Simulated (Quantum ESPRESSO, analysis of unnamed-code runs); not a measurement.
## V_Cl-V_Cl (F2 centre) in LiCl (Fm-3m): configuration coordinates (+1/0) (Quantum ESPRESSO)

How strongly does a change of charge (+1/0) at V_Cl-V_Cl (F2 centre) couple to the lattice of LiCl (Fm-3m)? Model: a cell of 64 host atoms with 2 Cl taken out.

Calculated with Quantum ESPRESSO 7.5; Quantum ESPRESSO plane-wave DFT, PBE, GBRV 1.5 PBE potentials; two charge states of a defect supercell and the line between their minima.

### 1. Starting point

The cell holds 62 atoms: 32 Li and 30 Cl. Its edges and angles: a = 10.297 Å, b = 10.297 Å, c = 10.297 Å, α = 90.0°, β = 90.0°, γ = 90.0°. It derives from LiCl. Nearest the centre at fractional (0.250, 0.375, 0.375): Li18 at 1.81 Å, Li11 at 1.82 Å, Li24 at 3.14 Å, Li55 at 3.15 Å, Li2 at 3.16 Å, Li32 at 3.16 Å, Cl20 at 3.17 Å, Cl44 at 3.17 Å. The cell carries charge +1.

The host's cell was relaxed beforehand at this level; the supercell's shortest repeat is 10.3 Å, and it is sampled at the zone centre.

### 2. Relaxation at charge +1

Each charge is relaxed from slightly displaced atoms, without symmetry and at a held total moment; a net charge is offset by a uniform background.

Contents of pw.in:

```
&CONTROL
  calculation = 'relax'
  prefix = 'pwscf'
  outdir = './tmp'
  pseudo_dir = './pseudo'
  tprnfor = .true.
  disk_io = 'low'
  nstep = 90
  forc_conv_thr = 0.00047
  etot_conv_thr = 0.0001
/
&SYSTEM
  ibrav = 0
  nat = 62
  ntyp = 2
  ecutwfc = 45
  ecutrho = 360
  nbnd = 161
  occupations = 'smearing'
  smearing = 'fd'
  degauss = 0.00073499
  nspin = 2
  starting_magnetization(1) = 0.1667
  starting_magnetization(2) = 0.0714
  tot_magnetization = 1
  tot_charge = 1
  nosym = .true.
/
&ELECTRONS
  conv_thr = 6d-08
  electron_maxstep = 100
  mixing_beta = 0.3
/
&IONS
  ion_dynamics = 'bfgs'
/
ATOMIC_SPECIES
Li     6.9400 li_pbe_v1.4.uspp.F.UPF
Cl    35.4500 cl_pbe_v1.4.uspp.F.UPF
CELL_PARAMETERS bohr
  19.4592724674    0.0000000000    0.0000000000
   0.0000000000   19.4592724674    0.0000000000
   0.0000000000    0.0000000000   19.4592724674
ATOMIC_POSITIONS bohr
Li     0.0081391644    0.0162776860   -0.0026027517
Li    -0.0196683890    4.8508512138    4.8997448187
Li     4.8358624085    0.0263123562    4.8663263352
Li     4.8440619803    4.8685448312   -0.0009672001
Cl    -0.0020125982   -0.0550303145    4.8673288507
Cl    -0.0389268435    4.8299871700   -0.0133126351
Cl     4.8510230656   -0.0131120829    0.0098370832
Li     0.0276970874    0.0279892441    9.7645703207
Li    -0.0094107246    4.8706235150   14.5622081489
Li     4.8949651529    0.0130550824   14.5587270774
Li     4.8704885688    4.8637976621    9.7154464208
Cl     0.0139655009    0.0331864435   14.5813591998
Cl    -0.0397766899    4.8452508319    9.7465248781
Cl     4.8696091897   -0.0142339073    9.7208558689
Cl     4.9109103970    4.8500220743   14.5934968988
Li     0.0100712713    9.7203905151    0.0129175590
Li    -0.0190872515   14.6186887525    4.9299414227
Li     4.8641252103    9.6870833906    4.8470837175
Li     4.8450067334   14.6181685072    0.0001263406
Cl    -0.0124032995    9.7754024901    4.8492330207
Cl     0.0469166497   14.6635444479   -0.0471641073
Cl     4.8710207339    9.7139644794    0.0116589907
Cl     4.8695359194   14.5770157145    4.8663741855
Li     0.0368761193    9.7266516068    9.7550854314
Li     0.0424664592   14.6077284726   14.6156876267
Li     4.8847042565    9.6950951752   14.6306819365
Li     4.8457778090   14.6206126626    9.7224654176
Cl    -0.0297821463    9.7067607604   14.6478578538
Cl    -0.0085118795   14.5851697542    9.7523294146
Cl     4.8447844661   14.5931378441   14.5811550168
Li     9.7715698762   -0.0012310403   -0.0098040804
Li     9.7443855086    4.8212009836    4.8970384409
Li    14.5625053930   -0.0400971588    4.8839313779
Li    14.5259178262    4.8584170850   -0.0302313943
Cl     9.7498628090    0.0044330598    4.8101769131
Cl     9.7684637090    4.9448971999    0.0039220393
Cl    14.5927405946    0.0443011542   -0.0215350802
Cl    14.5982693097    4.8525942668    4.8713148963
Li     9.7512354487    0.0418595189    9.7177018555
Li     9.7434898878    4.8761477174   14.6351593137
Li    14.6038846171   -0.0237102278   14.6436839404
Li    14.6261295065    4.8412599207    9.6776037335
Cl     9.7164490184   -0.0154328001   14.5571388372
Cl     9.7921600469    4.8795649700    9.7199424197
Cl    14.6001449863   -0.0421965906    9.7025953547
Cl    14.5829536131    4.8700452136   14.6552495445
Li     9.7471108447    9.7376238505   -0.0211837330
Li     9.7580884570   14.5475243047    4.8819737539
Li    14.5461670299    9.7917816752    4.8916782396
Li    14.5875308276   14.6212532229   -0.0039255412
Cl     9.7585753552    9.7491947809    4.8286704580
Cl     9.7044016110   14.5561590574    0.0053456119
Cl    14.5816579148    9.7191937973    0.0151865639
Cl    14.6784916194   14.6024451052    4.8611653192
Li     9.7182092944    9.7075974965    9.7487778017
Li     9.7662633761   14.5870778195   14.5863985318
Li    14.6006683424    9.7186966497   14.6192967936
Li    14.6384740365   14.6090280185    9.7948045221
Cl     9.6678039067    9.7335703856   14.6801403182
Cl     9.7375625960   14.5756888140    9.7339589700
Cl    14.6233233827    9.7229743172    9.6722081051
Cl    14.6126358876   14.5789111809   14.6321900514
K_POINTS gamma
```

The run is started by

```bash
$ OMP_NUM_THREADS=1 mpirun -n 4 pw.x -in pw.in > pw.out
```

Output:

```text
[shortened: banners, details of potentials and solvers, and blank lines are left out]
     gamma-point specific algorithms are used
     one sub-group per band group will be used
     scalapack distributed-memory algorithm (size of sub-group:  2*  2 procs)
     bravais-lattice index     =            0
     lattice parameter (alat)  =      19.4593  a.u.
     unit-cell volume          =    7368.5120 (a.u.)^3
     number of atoms/cell      =           62
     number of atomic types    =            2
     number of electrons       =       305.00 (up: 153.00, down: 152.00)
     number of Kohn-Sham states=          161
     kinetic-energy cutoff     =      45.0000  Ry
     charge density cutoff     =     360.0000  Ry
     scf convergence threshold =      6.0E-08
     mixing beta               =       0.3000
     number of iterations used =            8  plain     mixing
     energy convergence thresh.=      1.0E-04
     force convergence thresh. =      4.7E-04
     Exchange-correlation=  SLA  PW   PBX  PBC
                           (   1   4   3   4   0   0   0)
     nstep                     =           90
     crystal axes: (cart. coord. in units of alat)
               a(1) = (   1.000000   0.000000   0.000000 )
               a(2) = (   0.000000   1.000000   0.000000 )
               a(3) = (   0.000000   0.000000   1.000000 )
     PseudoPot. # 1 for Li read from file:
     li_pbe_v1.4.uspp.F.UPF
     Pseudo is Ultrasoft, Zval =  3.0
     PseudoPot. # 2 for Cl read from file:
     cl_pbe_v1.4.uspp.F.UPF
     Pseudo is Ultrasoft + core correction, Zval =  7.0
[...]
atomic species   valence    mass     pseudopotential
     Li                3.00     6.94000     Li( 1.00)
     Cl                7.00    35.45000     Cl( 1.00)
     Starting magnetic structure
     atomic species   magnetization
     Li              0.167
     Cl              0.071
     No symmetry found
     site n.     atom                  positions (alat units)
         1        Li     tau(   1) = (   0.0004183   0.0008365  -0.0001338  )
         2        Li     tau(   2) = (  -0.0010107   0.2492822   0.2517949  )
         3        Li     tau(   3) = (   0.2485120   0.0013522   0.2500775  )
         4        Li     tau(   4) = (   0.2489334   0.2501915  -0.0000497  )
[...]
number of k points=     1  Fermi-Dirac smearing, width (Ry)=  0.0007
                       cart. coord. in units 2pi/alat
        k(    1) = (   0.0000000   0.0000000   0.0000000), wk =   1.0000000
     Dense  grid:   424897 G-vectors     FFT dimensions: ( 120, 120, 120)
     Smooth grid:   150354 G-vectors     FFT dimensions: (  90,  90,  90)
     Generating pointlists ...
     new r_m :   0.1009 (alat units)  1.9628 (a.u.) for type    1
     new r_m :   0.1009 (alat units)  1.9628 (a.u.) for type    2
     starting charge     291.5760, renormalised to     305.0000
     Self-consistent Calculation
     iteration #  1     ecut=    45.00 Ry     beta= 0.30
     total energy              =   -1469.92847369 Ry
     estimated scf accuracy    <       1.14993097 Ry
     total magnetization       =     1.00 Bohr mag/cell
     absolute magnetization    =     2.32 Bohr mag/cell
     iteration #  2     ecut=    45.00 Ry     beta= 0.30
     total energy              =   -1470.08115125 Ry
     estimated scf accuracy    <       0.54095802 Ry
     total magnetization       =     1.00 Bohr mag/cell
[...]
c_bands:  1 eigenvalues not converged
[...]
[... 149 further cycles ...]
[...]
iteration #  6     ecut=    45.00 Ry     beta= 0.30
     total energy              =   -1470.18740552 Ry
     estimated scf accuracy    <          8.1E-10 Ry
     total magnetization       =     1.00 Bohr mag/cell
     absolute magnetization    =     1.02 Bohr mag/cell
     iteration #  7     ecut=    45.00 Ry     beta= 0.30
     Magnetic moment per site  (integrated on atomic sphere of radius R)
     atom   1 (R=0.097)  charge=  2.2056  magn=  0.0001
     atom   2 (R=0.097)  charge=  2.2180  magn=  0.0052
     atom   3 (R=0.097)  charge=  2.2244  magn=  0.0033
     atom   4 (R=0.097)  charge=  2.2244  magn=  0.0033
[...]
End of self-consistent calculation
 ------ SPIN UP ------------
          k = 0.0000 0.0000 0.0000 ( 18765 PWs)   bands (ev):
   -42.3277 -42.3240 -42.3163 -42.3127 -42.3118 -42.3113 -42.2785 -42.2769
   -42.2752 -42.2741 -42.2740 -42.2707 -42.2608 -42.2592 -42.2572 -42.2558
   -42.2438 -42.2411 -42.2396 -42.2391 -42.2386 -42.2368 -42.2356 -42.2346
   -42.2343 -42.2338 -42.2067 -42.2016 -42.2013 -42.1999 -42.1947 -42.1943
[...]
8.6499
 ------ SPIN DOWN ----------
          k = 0.0000 0.0000 0.0000 ( 18765 PWs)   bands (ev):
   -42.3264 -42.3226 -42.3121 -42.3082 -42.3073 -42.3070 -42.2776 -42.2761
   -42.2743 -42.2732 -42.2716 -42.2682 -42.2545 -42.2524 -42.2509 -42.2490
   -42.2430 -42.2403 -42.2388 -42.2383 -42.2378 -42.2360 -42.2348 -42.2341
   -42.2338 -42.2335 -42.2065 -42.2014 -42.2011 -42.1997 -42.1594 -42.1589
[...]
8.8080
     the spin up/dw Fermi energies are     5.6995    2.4911 ev
!    total energy              =   -1470.18740552 Ry
     estimated scf accuracy    <          8.8E-11 Ry
     smearing contrib. (-TS)   =      -0.00000000 Ry
     internal energy E=F+TS    =   -1470.18740552 Ry
     The total energy is F=E-TS. E is the sum of the following terms:
     one-electron contribution =    -410.38636616 Ry
     hartree contribution      =     269.21342658 Ry
     xc contribution           =    -394.18211904 Ry
     ewald contribution        =    -934.83234691 Ry
     total magnetization       =     1.00 Bohr mag/cell
     absolute magnetization    =     1.02 Bohr mag/cell
     convergence has been achieved in   7 iterations
     Forces acting on atoms (cartesian axes, Ry/au):
     atom    1 type  1   force =    -0.00030079   -0.00010654   -0.00001553
     atom    2 type  1   force =    -0.00001005    0.00000526    0.00011610
     atom    3 type  1   force =     0.00003785   -0.00017521    0.00033282
     atom    4 type  1   force =     0.00012931    0.00021141   -0.00022493
[...]
Total force =     0.002500     Total SCF correction =     0.000026
     Energy error            =      1.4E-05 Ry
     Gradient error          =      5.1E-04 Ry/Bohr
     number of scf cycles    =  21
     number of bfgs steps    =  20
     energy             old  =   -1470.1873914248 Ry
     energy             new  =   -1470.1874055174 Ry
     CASE: energy            _new < energy            _old
     new trust radius        =       0.0035469831 bohr
     new conv_thr            =       0.0000000006 Ry
ATOMIC_POSITIONS (bohr)
Li              -0.0002891807        0.0176527185        0.0161074446
Li              -0.2628864268        4.9113910720        4.9125941910
Li               4.8680605685       -0.3889746302        4.8335567052
Li               4.8618238070        4.8358997710       -0.3855519543
[...]
Generating pointlists ...
     Self-consistent Calculation
     iteration #  1     ecut=    45.00 Ry     beta= 0.30
     total energy              =   -1470.18742605 Ry
     estimated scf accuracy    <       0.00000427 Ry
     total magnetization       =     1.00 Bohr mag/cell
     absolute magnetization    =     1.02 Bohr mag/cell
     iteration #  2     ecut=    45.00 Ry     beta= 0.30
     total energy              =   -1470.18742636 Ry
     estimated scf accuracy    <       0.00000077 Ry
     total magnetization       =     1.00 Bohr mag/cell
[...]
iteration #  6     ecut=    45.00 Ry     beta= 0.30
     total energy              =   -1470.18742674 Ry
     estimated scf accuracy    <          1.6E-09 Ry
     total magnetization       =     1.00 Bohr mag/cell
     absolute magnetization    =     1.02 Bohr mag/cell
     iteration #  7     ecut=    45.00 Ry     beta= 0.30
     Magnetic moment per site  (integrated on atomic sphere of radius R)
     atom   1 (R=0.097)  charge=  2.2058  magn=  0.0001
     atom   2 (R=0.097)  charge=  2.2181  magn=  0.0052
     atom   3 (R=0.097)  charge=  2.2247  magn=  0.0032
     atom   4 (R=0.097)  charge=  2.2248  magn=  0.0032
[...]
End of self-consistent calculation
 ------ SPIN UP ------------
          k = 0.0000 0.0000 0.0000 ( 18765 PWs)   bands (ev):
   -42.3299 -42.3265 -42.3120 -42.3095 -42.3083 -42.3082 -42.2790 -42.2774
   -42.2758 -42.2756 -42.2753 -42.2722 -42.2586 -42.2573 -42.2558 -42.2543
   -42.2445 -42.2415 -42.2408 -42.2404 -42.2400 -42.2377 -42.2369 -42.2366
   -42.2361 -42.2360 -42.2059 -42.2012 -42.2007 -42.2000 -42.1941 -42.1932
[...]
8.6535
 ------ SPIN DOWN ----------
          k = 0.0000 0.0000 0.0000 ( 18765 PWs)   bands (ev):
   -42.3286 -42.3251 -42.3078 -42.3051 -42.3040 -42.3038 -42.2781 -42.2766
   -42.2749 -42.2745 -42.2730 -42.2697 -42.2523 -42.2505 -42.2495 -42.2475
   -42.2437 -42.2408 -42.2400 -42.2396 -42.2392 -42.2369 -42.2364 -42.2361
   -42.2357 -42.2353 -42.2057 -42.2010 -42.2005 -42.1998 -42.1587 -42.1577
[...]
8.8100
     the spin up/dw Fermi energies are     5.7012    2.4925 ev
!    total energy              =   -1470.18742674 Ry
     estimated scf accuracy    <          1.7E-10 Ry
     smearing contrib. (-TS)   =      -0.00000000 Ry
     internal energy E=F+TS    =   -1470.18742674 Ry
     The total energy is F=E-TS. E is the sum of the following terms:
     one-electron contribution =    -410.35183973 Ry
     hartree contribution      =     269.19423726 Ry
     xc contribution           =    -394.18250965 Ry
     ewald contribution        =    -934.84731460 Ry
     total magnetization       =     1.00 Bohr mag/cell
     absolute magnetization    =     1.02 Bohr mag/cell
     convergence has been achieved in   7 iterations
     Forces acting on atoms (cartesian axes, Ry/au):
     atom    1 type  1   force =    -0.00019376   -0.00007285   -0.00000241
     atom    2 type  1   force =     0.00005234   -0.00002425    0.00007861
     atom    3 type  1   force =     0.00003288   -0.00006752    0.00029187
     atom    4 type  1   force =     0.00010941    0.00018031   -0.00011819
[...]
Total force =     0.002037     Total SCF correction =     0.000031
     Energy error            =      2.1E-05 Ry
     Gradient error          =      4.0E-04 Ry/Bohr
     bfgs converged in  22 scf cycles and  21 bfgs steps
     (criteria: energy <  1.0E-04 Ry, force <  4.7E-04 Ry/Bohr)
     End of BFGS Geometry Optimization
     Final energy             =   -1470.1874267376 Ry
Begin final coordinates
ATOMIC_POSITIONS (bohr)
Li              -0.0002891807        0.0176527185        0.0161074446
Li              -0.2628864268        4.9113910720        4.9125941910
Li               4.8680605685       -0.3889746302        4.8335567052
Li               4.8618238070        4.8358997710       -0.3855519543
[...]
End final coordinates
   JOB DONE.
```

Elapsed: 21 min, on 4 MPI ranks of Intel Xeon 6975P-C (Granite Rapids), shared host; peak memory 2.6 GiB; 85 min of CPU time.

Step by step:

```tsv
step	energy less that of the first step (eV)
0	0.0000
1	-0.0903
2	-0.1798
3	-0.2937
4	-0.4240
5	-0.5407
6	-0.5781
7	-0.5816
8	-0.5863
9	-0.5937
10	-0.6036
11	-0.6138
12	-0.6175
13	-0.6180
14	-0.6186
15	-0.6195
16	-0.6205
17	-0.6216
18	-0.6223
19	-0.6224
20	-0.6226
21	-0.6229
```

The atoms that moved most (Å):

```tsv
atom	dx	dy	dz	length
Li3	0.017	-0.220	-0.017	0.221
Li4	0.009	-0.017	-0.204	0.204
Li27	0.016	0.196	0.020	0.198
Li26	-0.009	0.032	0.193	0.196
Li24	-0.162	-0.024	-0.035	0.168
Li55	0.156	-0.014	-0.032	0.160
Li32	0.132	0.046	0.009	0.140
Li2	-0.129	0.032	0.007	0.133
```

Levels next to the filling edge at the end (bands from 1, the run's own zero):

```tsv
spin	band	energy (eV)	filled by count
up	149	1.021	yes
up	150	1.154	yes
up	151	1.156	yes
up	152	1.169	yes
up	153	5.392	yes
up	154	6.324	no
up	155	7.674	no
up	156	8.017	no
up	157	8.031	no
up	158	8.044	no
down	148	1.020	yes
down	149	1.026	yes
down	150	1.157	yes
down	151	1.159	yes
down	152	1.171	yes
down	153	6.160	no
down	154	6.842	no
down	155	7.757	no
down	156	8.024	no
down	157	8.036	no
```

First to last step the energy falls by 0.623 eV; the largest move, 0.22 Å, is that of Li3.

(Part 1 of 2 ends here.)

[Logs are printed without paths, hosts, clocks, repeated set-up lines and the standing remarks that a program may print on its own settings, such as how far it seeks lower states.]

[Hosts, paths, dates, database ids (printed as entryN), source tags and the programs' standing remarks are cut or masked in the printed files.]
